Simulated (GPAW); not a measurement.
## Screening of a field by YCl3 monolayer

Wanted: the out-of-plane polarisability of YCl3 monolayer.

Method: GPAW, PAW setups; layer in a repeated cell with vacuum, relaxation of atoms and in-plane cell, in the first sound run; inputs show where later runs differ, in GPAW 26.7.0.

Report form: the programs' logs are mostly left out.

## 1. Set-up

The cell holds 8 atoms: 6 Cl and 2 Y. Its edges and angles: a = 7.168 Å, b = 7.168 Å, c = 17.268 Å, α = 90.0°, β = 90.0°, γ = 120.0°. Vacuum lies along c.

## 2. Relaxation

The atoms are relaxed first, since the surface dipole, and with it the work function, follows the positions of the outer layers.

Contents of run.py:

```python
import json
import numpy as np
from ase import Atoms
from ase.filters import FrechetCellFilter
from ase.optimize import BFGS
from gpaw import GPAW, PW

slab = Atoms(
    ['Cl', 'Cl', 'Cl', 'Y', 'Y', 'Cl', 'Cl', 'Cl'],
    positions=[
        [4.58720, 0.00000, 7.00000],
        [-2.29360, 3.97263, 7.00000],
        [1.29015, 2.23461, 7.00000],
        [-0.00000, 4.13816, 8.63419],
        [3.58375, 2.06908, 8.63419],
        [2.58030, 0.00000, 10.26838],
        [-1.29015, 2.23461, 10.26838],
        [2.29360, 3.97263, 10.26838]],
    cell=[[7.1675, 0.0, 0.0], [-3.58375, 6.20724, 0.0], [0.0, 0.0, 17.2684]],
    pbc=[True, True, True])

slab.calc = GPAW(mode=PW(600), xc='PBE', kpts={'size': (6, 6, 1), 'gamma': True},
                 occupations={'name': 'fermi-dirac', 'width': 0.05}, nbands='160%',
                 convergence={'density': 1e-05}, maxiter=200,
                 symmetry={'tolerance': 1e-3}, txt='slab.txt')
result = {}
# The in-plane cell is free; stress needs a cell that repeats along all three vectors
path = []
opt = BFGS(FrechetCellFilter(slab, mask=[1, 1, 0, 0, 0, 1]), maxstep=0.2)
opt.attach(lambda: path.append((slab.get_potential_energy(), slab.positions.tolist(), slab.get_forces().tolist())))
result['relaxed'] = bool(opt.run(fmax=0.02, steps=45))
result['path'] = path
result['cell'] = slab.cell.tolist()
print('in-plane lattice', slab.cell.cellpar().round(4)[[0, 1, 5]])
energy = slab.get_potential_energy()
fermi = slab.calc.get_fermi_level()
v = slab.calc.get_electrostatic_potential().mean((0, 1)) - fermi
n = slab.calc.get_pseudo_density().mean((0, 1))
L = slab.cell[2, 2]
z = np.arange(len(v)) * L / len(v)
low, high = slab.positions[:, 2].min(), slab.positions[:, 2].max()
below, above = np.interp([low - 4.8, high + 4.8], z, v)
slopes = [np.interp(x, z, np.gradient(v, z)) for x in (low - 4.8, high + 4.8)]
eps = np.array([[slab.calc.get_eigenvalues(k, s) for k in range(len(slab.calc.get_ibz_k_points()))]
                for s in range(slab.calc.get_number_of_spins())]) - fermi
top, bottom = eps[eps < 0].max(), eps[eps > 0].min()
dipole = slab.get_dipole_moment()[2]
print(f'energy {energy:.4f} eV, Fermi level {fermi:.4f} eV, dipole {dipole:.5f} e A')
print(f'potential 4.8 A off the faces, from the Fermi level: lower {below:.4f} eV, upper {above:.4f} eV')
print(f'slope of the potential there: lower {slopes[0]:.5f}, upper {slopes[1]:.5f} eV/A')
print(f'nearest levels on the mesh: {top:.4f} and {bottom:.4f} eV')
print('magnetic moment', round(slab.get_magnetic_moment(), 3))
result.update(energy=energy, fermi=fermi, dipole=dipole, below=below, above=above, slopes=slopes, edges=[top, bottom],
              z=z.tolist(), v=v.tolist(), n=n.tolist(), positions=slab.positions.tolist(),
              forces=slab.get_forces(apply_constraint=False).tolist(), moments=slab.get_magnetic_moments().tolist())
json.dump(result, open('result.json', 'w'))
```

Run with:

```sh
$ OMP_NUM_THREADS=1 OPENBLAS_NUM_THREADS=1 python run.py
```

Elapsed: 29 min, on 1 thread of Arm Neoverse V1, shared host; peak memory 0.95 GiB.

This step gave:

* dipole along the normal: -5.35e-4 e·Å
* levels nearest the Fermi level on the mesh: -2.878, 2.259 eV from the Fermi level

Table of electrostatic potential energy of an electron (without an applied field's), less the Fermi level, planar mean by z:

```
z (Å)  electrostatic potential energy of an electron (without an applied field's), less the Fermi level, planar mean (eV)
    0                                                                                                                5.51
    1                                                                                                                5.51
    2                                                                                                                5.51
    3                                                                                                                5.51
    4                                                                                                                5.51
    5                                                                                                                5.49
    6                                                                                                                4.80
    7                                                                                                               -8.70
    8                                                                                                               -2.51
    9                                                                                                               -5.11
   10                                                                                                               -9.44
   11                                                                                                                3.74
   12                                                                                                                5.45
   13                                                                                                                5.51
   14                                                                                                                5.51
   15                                                                                                                5.51
   16                                                                                                                5.51
   17                                                                                                                5.51
```

The pseudo valence density, planar mean by z:

| z (Å) | pseudo valence density, planar mean (e/Å³) |
| --- | --- |
| 0.00 | 0 |
| 0.53 | 0 |
| 0.88 | 0 |
| 1.41 | 0 |
| 1.76 | 0 |
| 2.29 | 0 |
| 2.82 | 9.7e-7 |
| 3.17 | 3.2e-6 |
| 3.70 | 1.9e-5 |
| 4.23 | 1.1e-4 |
| 4.58 | 3.6e-4 |
| 5.11 | 0.00216 |
| 5.46 | 0.00721 |
| 5.99 | 0.0442 |
| 6.52 | 0.217 |
| 6.87 | 0.339 |
| 7.40 | 0.365 |
| 7.93 | 0.263 |
| 8.28 | 0.328 |
| 8.81 | 0.407 |
| 9.16 | 0.271 |
| 9.69 | 0.347 |
| 10.22 | 0.326 |
| 10.57 | 0.299 |
| 11.10 | 0.0792 |
| 11.63 | 0.0132 |
| 11.98 | 0.00394 |
| 12.51 | 6.5e-4 |
| 12.86 | 2.0e-4 |
| 13.39 | 3.4e-5 |
| 13.92 | 5.8e-6 |
| 14.27 | 1.8e-6 |
| 14.80 | 0 |
| 15.33 | 0 |
| 15.68 | 0 |
| 16.21 | 0 |
| 16.56 | 0 |
| 17.09 | 0 |

The relaxation lowered the energy of the cell by 0.989 eV (energies extrapolated to zero smearing; the optimiser's log prints free energies). The largest force left on a free atom is 0.017 eV/Å.

## 3. Plane waves, PBE

The work function is the vacuum plateau of the electrostatic potential less the Fermi level; a dipole layer lets the two faces have plateaus of their own.

This step: GPAW, PAW setups; slab in vacuum (GPAW 26.7.0).

The cell differs from the one that the last finished run ended in (c 17.268 → 16.994 Å).

Contents of run.py:

```python
import json
import numpy as np
from ase import Atoms
from gpaw import GPAW, PW

slab = Atoms(
    ['Cl', 'Cl', 'Cl', 'Y', 'Y', 'Cl', 'Cl', 'Cl'],
    positions=[
        [4.34880, 0.00000, 7.00000],
        [-2.17440, 3.76617, 7.00000],
        [1.30472, 2.25985, 7.00000],
        [-0.00000, 4.01735, 8.49705],
        [3.47912, 2.00867, 8.49705],
        [2.60944, -0.00000, 9.99410],
        [-1.30472, 2.25985, 9.99410],
        [2.17440, 3.76617, 9.99410]],
    cell=[[6.95825, 0.0, 0.0], [-3.47912, 6.02602, 0.0], [0.0, 0.0, 16.9941]],
    pbc=[True, True, False])

slab.calc = GPAW(mode=PW(400), xc='PBE', kpts={'size': (6, 6, 1), 'gamma': True},
                 occupations={'name': 'fermi-dirac', 'width': 0.05}, nbands='160%',
                 convergence={'density': 1e-05}, maxiter=200,
                 poissonsolver={'dipolelayer': 'xy'},
                 symmetry={'tolerance': 1e-3}, txt='slab.txt')
result = {}
energy = slab.get_potential_energy()
fermi = slab.calc.get_fermi_level()
v = slab.calc.get_electrostatic_potential().mean((0, 1)) - fermi
n = slab.calc.get_pseudo_density().mean((0, 1))
L = slab.cell[2, 2]
z = np.arange(len(v)) * L / len(v)
low, high = slab.positions[:, 2].min(), slab.positions[:, 2].max()
below, above = np.interp([low - 4.8, high + 4.8], z, v)
slopes = [np.interp(x, z, np.gradient(v, z)) for x in (low - 4.8, high + 4.8)]
eps = np.array([[slab.calc.get_eigenvalues(k, s) for k in range(len(slab.calc.get_ibz_k_points()))]
                for s in range(slab.calc.get_number_of_spins())]) - fermi
top, bottom = eps[eps < 0].max(), eps[eps > 0].min()
dipole = slab.get_dipole_moment()[2]
print(f'energy {energy:.4f} eV, Fermi level {fermi:.4f} eV, dipole {dipole:.5f} e A')
print(f'potential 4.8 A off the faces, from the Fermi level: lower {below:.4f} eV, upper {above:.4f} eV')
print(f'slope of the potential there: lower {slopes[0]:.5f}, upper {slopes[1]:.5f} eV/A')
print(f'nearest levels on the mesh: {top:.4f} and {bottom:.4f} eV')
print('magnetic moment', round(slab.get_magnetic_moment(), 3))
result.update(energy=energy, fermi=fermi, dipole=dipole, below=below, above=above, slopes=slopes, edges=[top, bottom],
              z=z.tolist(), v=v.tolist(), n=n.tolist(), positions=slab.positions.tolist(),
              forces=slab.get_forces(apply_constraint=False).tolist(), moments=slab.get_magnetic_moments().tolist())
json.dump(result, open('result.json', 'w'))
```

Run time: 1.8 min. Hardware: 1 thread; peak memory 0.41 GiB.

Numbers from this step:

```yaml
dipole_along_the_normal: 6.35e-5 e·Å
levels_nearest_the_fermi_level_on_the_mesh: -2.601, 2.536 eV from the Fermi level
upper_work_function: 5.788 eV
lower_work_function: 5.788 eV
upper_ionisation_energy: 8.390 eV
```

The electrostatic potential energy of an electron (without an applied field's), less the Fermi level, planar mean by z:

| z (Å) | electrostatic potential energy of an electron (without an applied field's), less the Fermi level, planar mean (eV) |
| --- | --- |
| 0 | 5.79 |
| 1 | 5.79 |
| 2 | 5.79 |
| 3 | 5.79 |
| 4 | 5.79 |
| 5 | 5.75 |
| 6 | 4.64 |
| 7 | -10.0 |
| 8 | -3.38 |
| 9 | -3.32 |
| 10 | -9.99 |
| 11 | 4.67 |
| 12 | 5.75 |
| 13 | 5.79 |
| 14 | 5.79 |
| 15 | 5.79 |
| 16 | 5.79 |

The pseudo valence density, planar mean by z:

```
z (Å)  pseudo valence density, planar mean (e/Å³)
 0.00                                      2.0e-6
 0.64                                     -2.0e-6
 1.06                                     -2.0e-6
 1.70                                      2.1e-6
 2.34                                     -1.7e-6
 2.97                                      4.5e-6
 3.40                                      1.3e-5
 4.04                                      8.9e-5
 4.67                                      7.8e-4
 5.31                                     0.00684
 5.74                                      0.0296
 6.37                                       0.212
 7.01                                       0.325
 7.43                                       0.348
 8.07                                       0.299
 8.71                                       0.392
 9.35                                       0.289
 9.77                                       0.361
10.41                                       0.309
11.05                                      0.0605
11.47                                      0.0142
12.11                                     0.00160
12.75                                      1.9e-4
13.38                                      2.0e-5
13.81                                      3.3e-6
14.45                                      2.7e-6
15.08                                     -1.9e-6
15.72                                      2.0e-6
16.14                                      2.0e-6
16.78                                     -2.0e-6
```

The layer is gapped, so the Fermi level lies somewhere inside the gap, set by smearing and numerics, and these work functions are no property of the material; the band edges below the vacuum level are. The potential is flat to 4.6e-5 eV/Å where it is read, so the vacuum is wide enough.

## 4. Field on

A uniform field along the normal polarises the slab; the atoms stay fixed, so this is the electronic response alone.

run.py, as its differences from that of step 3:

```diff
@@ -4,2 +4,3 @@
 from gpaw import GPAW, PW
+from gpaw.external import ConstantElectricField
 
@@ -23,2 +24,3 @@
                  poissonsolver={'dipolelayer': 'xy'},
+                 external=ConstantElectricField(-0.2, [0, 0, 1]),
                  symmetry={'tolerance': 1e-3}, txt='slab.txt')
```

It took 5 min on 1 thread; peak memory 0.62 GiB.

This step gave:

* dipole along the normal: -0.1764 e·Å
* levels nearest the Fermi level on the mesh: -2.382, 2.741 eV from the Fermi level
* potential below the slab, the applied field's own ramp left out: 5.615 eV from the Fermi level
* potential above the slab, the applied field's own ramp left out: 6.376 eV from the Fermi level

The electrostatic potential energy of an electron (without an applied field's), less the Fermi level, planar mean by z:

z (Å), electrostatic potential energy of an electron (without an applied field's), less the Fermi level, planar mean (eV) and a bar from the least value:
```
      0.0        6.0 #############################
      0.5        5.6 #############################
      1.0        5.6 #############################
      1.5        5.6 #############################
      2.0        5.6 #############################
      2.5        5.6 #############################
      3.0        5.6 #############################
      3.5        5.6 #############################
      4.0        5.6 #############################
      4.5        5.6 #############################
      5.0        5.6 #############################
      5.5        5.4 ############################
      6.0        4.5 ###########################
      6.5       -0.2 ##################
      7.0      -10.1 
      7.5       -2.9 #############
      8.0       -3.2 ############
      8.5       -7.4 #####
      9.0       -3.1 #############
      9.5       -2.7 #############
     10.0       -9.6 #
     10.5        0.5 ###################
     11.0        5.2 ############################
     11.5        6.2 ##############################
     12.0        6.3 ##############################
     12.5        6.4 ##############################
     13.0        6.4 ##############################
     13.5        6.4 ##############################
     14.0        6.4 ##############################
     14.5        6.4 ##############################
     15.0        6.4 ##############################
     15.5        6.4 ##############################
     16.0        6.4 ##############################
     16.5        6.4 ##############################
```

Force by atom:

| atom | x (eV/Å) | y (eV/Å) | z (eV/Å) | size |
| --- | --- | --- | --- | --- |
| Cl1 | -0.007 | 0.000 | 0.042 | 0.043 |
| Cl2 | 0.003 | -0.006 | 0.042 | 0.043 |
| Cl3 | 0.003 | 0.006 | 0.042 | 0.043 |
| Y4 | 0.000 | 0.000 | -0.191 | 0.191 |
| Y5 | 0.000 | 0.000 | -0.191 | 0.191 |
| Cl6 | -0.031 | 0.000 | 0.084 | 0.090 |
| Cl7 | 0.015 | -0.027 | 0.084 | 0.090 |
| Cl8 | 0.015 | 0.027 | 0.084 | 0.090 |

The dipole is now -0.176 e Å, against 6.4e-5 in the run without a field.

## 5. Field on

run.py, as its differences from that of step 4:

```diff
@@ -24,3 +24,3 @@
                  poissonsolver={'dipolelayer': 'xy'},
-                 external=ConstantElectricField(-0.2, [0, 0, 1]),
+                 external=ConstantElectricField(-0.1, [0, 0, 1]),
                  symmetry={'tolerance': 1e-3}, txt='slab.txt')
```

The job ended after 5 min (1 thread; peak memory 0.62 GiB).

This step gave:

| Property | Result |
| --- | --- |
| dipole along the normal | -0.08816 e·Å |
| levels nearest the Fermi level on the mesh | -2.337, 2.797 eV from the Fermi level |
| potential below the slab, the applied field's own ramp left out | 5.860 eV from the Fermi level |
| potential above the slab, the applied field's own ramp left out | 6.240 eV from the Fermi level |

Electrostatic potential energy of an electron (without an applied field's), less the Fermi level, planar mean against z:

| z (Å) | electrostatic potential energy of an electron (without an applied field's), less the Fermi level, planar mean (eV) |
| --- | --- |
| 0.0 | 6.05 |
| 0.5 | 5.86 |
| 1.0 | 5.86 |
| 1.5 | 5.86 |
| 2.0 | 5.86 |
| 2.5 | 5.86 |
| 3.0 | 5.86 |
| 3.5 | 5.86 |
| 4.0 | 5.86 |
| 4.5 | 5.85 |
| 5.0 | 5.82 |
| 5.5 | 5.66 |
| 6.0 | 4.73 |
| 6.5 | -0.0395 |
| 7.0 | -9.89 |
| 7.5 | -2.76 |
| 8.0 | -3.16 |
| 8.5 | -7.31 |
| 9.0 | -3.03 |
| 9.5 | -2.69 |
| 10.0 | -9.62 |
| 10.5 | 0.373 |
| 11.0 | 5.10 |
| 11.5 | 6.03 |
| 12.0 | 6.20 |
| 12.5 | 6.23 |
| 13.0 | 6.24 |
| 13.5 | 6.24 |
| 14.0 | 6.24 |
| 14.5 | 6.24 |
| 15.0 | 6.24 |
| 15.5 | 6.24 |
| 16.0 | 6.24 |
| 16.5 | 6.24 |

Force by atom:

```csv
atom,x (eV/Å),y (eV/Å),z (eV/Å),size
Cl1,0.0027,0.0000,0.0103,0.0107
Cl2,-0.0014,0.0024,0.0103,0.0107
Cl3,-0.0013,-0.0024,0.0103,0.0107
Y4,0.0000,0.0000,-0.0955,0.0955
Y5,0.0000,0.0000,-0.0955,0.0955
Cl6,-0.0210,0.0000,0.0526,0.0567
Cl7,0.0104,-0.0182,0.0526,0.0566
Cl8,0.0105,0.0182,0.0526,0.0567
```

The dipole is now -0.0882 e Å, against 6.4e-5 in the run without a field.

## 6. Field on

run.py, as its differences from that of step 5:

```diff
@@ -24,3 +24,3 @@
                  poissonsolver={'dipolelayer': 'xy'},
-                 external=ConstantElectricField(-0.1, [0, 0, 1]),
+                 external=ConstantElectricField(-0.05, [0, 0, 1]),
                  symmetry={'tolerance': 1e-3}, txt='slab.txt')
```

Elapsed: 5 min, on 1 thread; peak memory 0.62 GiB.

Table of electrostatic potential energy of an electron (without an applied field's), less the Fermi level, planar mean by z:

```csv
z (Å),"electrostatic potential energy of an electron (without an applied field's), less the Fermi level, planar mean (eV)"
0.0,6.07
0.5,5.98
1.0,5.98
1.5,5.98
2.0,5.98
2.5,5.98
3.0,5.97
3.5,5.97
4.0,5.97
4.5,5.97
5.0,5.94
5.5,5.77
6.0,4.84
6.5,0.0548
7.0,-9.81
7.5,-2.71
8.0,-3.12
8.5,-7.29
9.0,-3.02
9.5,-2.70
10.0,-9.65
10.5,0.319
11.0,5.03
11.5,5.96
12.0,6.13
12.5,6.16
13.0,6.16
13.5,6.16
14.0,6.17
14.5,6.17
15.0,6.17
15.5,6.17
16.0,6.17
16.5,6.17
```

## 7. Field on

run.py, as its differences from that of step 6:

```diff
@@ -24,3 +24,3 @@
                  poissonsolver={'dipolelayer': 'xy'},
-                 external=ConstantElectricField(-0.05, [0, 0, 1]),
+                 external=ConstantElectricField(0.05, [0, 0, 1]),
                  symmetry={'tolerance': 1e-3}, txt='slab.txt')
```

Wall time 5 min (1 thread); peak memory 0.62 GiB.

## 8. In a field

run.py, as its differences from that of step 7:

```diff
@@ -24,3 +24,3 @@
                  poissonsolver={'dipolelayer': 'xy'},
-                 external=ConstantElectricField(0.05, [0, 0, 1]),
+                 external=ConstantElectricField(0.1, [0, 0, 1]),
                  symmetry={'tolerance': 1e-3}, txt='slab.txt')
```

The job ended after 5 min (1 thread; peak memory 0.62 GiB).

The dipole is now 0.0882 e Å, against 6.4e-5 in the run without a field.

## 9. Field on

run.py, as its differences from that of step 8:

```diff
@@ -24,3 +24,3 @@
                  poissonsolver={'dipolelayer': 'xy'},
-                 external=ConstantElectricField(0.1, [0, 0, 1]),
+                 external=ConstantElectricField(0.2, [0, 0, 1]),
                  symmetry={'tolerance': 1e-3}, txt='slab.txt')
```

Run time: 5 min. Hardware: 1 thread; peak memory 0.62 GiB.

The dipole is now 0.176 e Å, against 6.4e-5 in the run without a field.

[end of part 1 of 2]

[Logs are printed without paths, hosts, clocks, repeated set-up lines and the standing remarks that a program may print on its own settings, such as how far it seeks lower states.]

[Hosts, paths, dates, database ids (printed as entryN), source tags and the programs' standing remarks are cut or masked in the printed files.]
